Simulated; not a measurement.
### From HSE06 to G0W0: PtSe2 (1T monolayer)

The cell holds 3 atoms: 1 Pt and 2 Se. Cell: a = 3.703 Å, b = 3.703 Å, c = 28.400 Å, α = 90.0°, β = 90.0°, γ = 120.0°. Vacuum lies along c.

```xyz
3
Lattice="3.7032 0.0000 0.0000 -1.8516 3.2070 0.0000 0.0000 0.0000 28.4000" Properties=species:S:1:pos:R:3
Pt    0.0000    0.0000   14.2000
Se    0.0000    2.1380   15.4920
Se    1.8516    1.0690   12.9080
```

| Quantity | Value |
| --- | --- |
| method | G0W0 on HSE06, plane waves, PAW; PAW set soft_1 (and 1 further level or step) |
| program | unnamed code |
| settings of one run | cutoff 420 eV, 6×6×1 k-mesh, PAW set soft 1, empty bands 410, screening cutoff 66 eV, screening contour deformation, QP bands (v2, c2) |
| cost | 2 runs, 83 s in all on 1 × NVIDIA H100 80GB HBM3 (shared by 6 runs) with 3 threads of AMD EPYC 7R13 (Zen 3), shared host (the runs of this entry) |
| notes | In doubt: masses and optical values from hybrid runs of this build are listed as unsure (in some of the runs), which bears on the screening that GW takes from such a start. Values taken over the cell’s volume include its vacuum. The structure was relaxed with PBEsol. Limits: coarse mesh for a sheet; no spin polarisation; d states lean on the start; no spin-orbit coupling. The differences hold parts that these runs do not separate: finite bands, cutoffs and mesh, points of the zone that were not corrected, the start of G0W0, spin-orbit coupling missing from it, static nuclei, no electron-hole attraction, a cell that is not a measured one, and what each experiment reads as the gap. How much each gives is not known from the steps shown. The runs have no spin polarisation, and the cell holds Pt; whether a magnetic state lies lower is not shown here. |
| HSE06 gap over mesh and listed points | 2.020 eV, from k = Γ to k = (0.250, 0.000, 0.000) |
| G0W0@HSE06 gap over 6 of 7 irreducible mesh points | 2.947 eV, from k = Γ to k = (0.000, 0.167, 0.000) |
| GW settings | 6×6×1 mesh, 410 empty bands, screening to 66 eV, PAW set soft_1 files |
| known limits | finite bands, screening cutoff and k mesh; no spin-orbit coupling in G0W0; no spin polarisation |

Over 6 of 7 irreducible mesh points the G0W0 gap is 2.947 eV, from k = Γ to k = (0.000, 0.167, 0.000). The HSE06 gap of this run on the mesh is 2.291 eV. The two states that bound the G0W0 gap lie that far apart at the start, so the correction of the gap is 2.947 − 2.291 = +0.656 eV. The valence state moves by −6.197 − (−6.176) = −0.021 eV and the conduction state by −3.250 − (−3.885) = +0.635 eV, on the run's own scale; how far single levels stand from their limit in bands is not shown.

[Paths, hosts, dates, memory and timing lines, banners, echoed tables and standing remarks are left out of the program output.]

[Logs are printed without paths, hosts, clocks, repeated set-up lines and the standing remarks that a program may print on its own settings, such as how far it seeks lower states.]

[Runs of the session that timed out or met a known fault of the program may be left out.]

[Cells called generated may have been cut or substituted from an entry of the Crystallography Open Database or the Materials Project.]

[Hosts, paths, dates, database ids (printed as entryN), source tags and the programs' standing remarks are cut or masked in the printed files.]
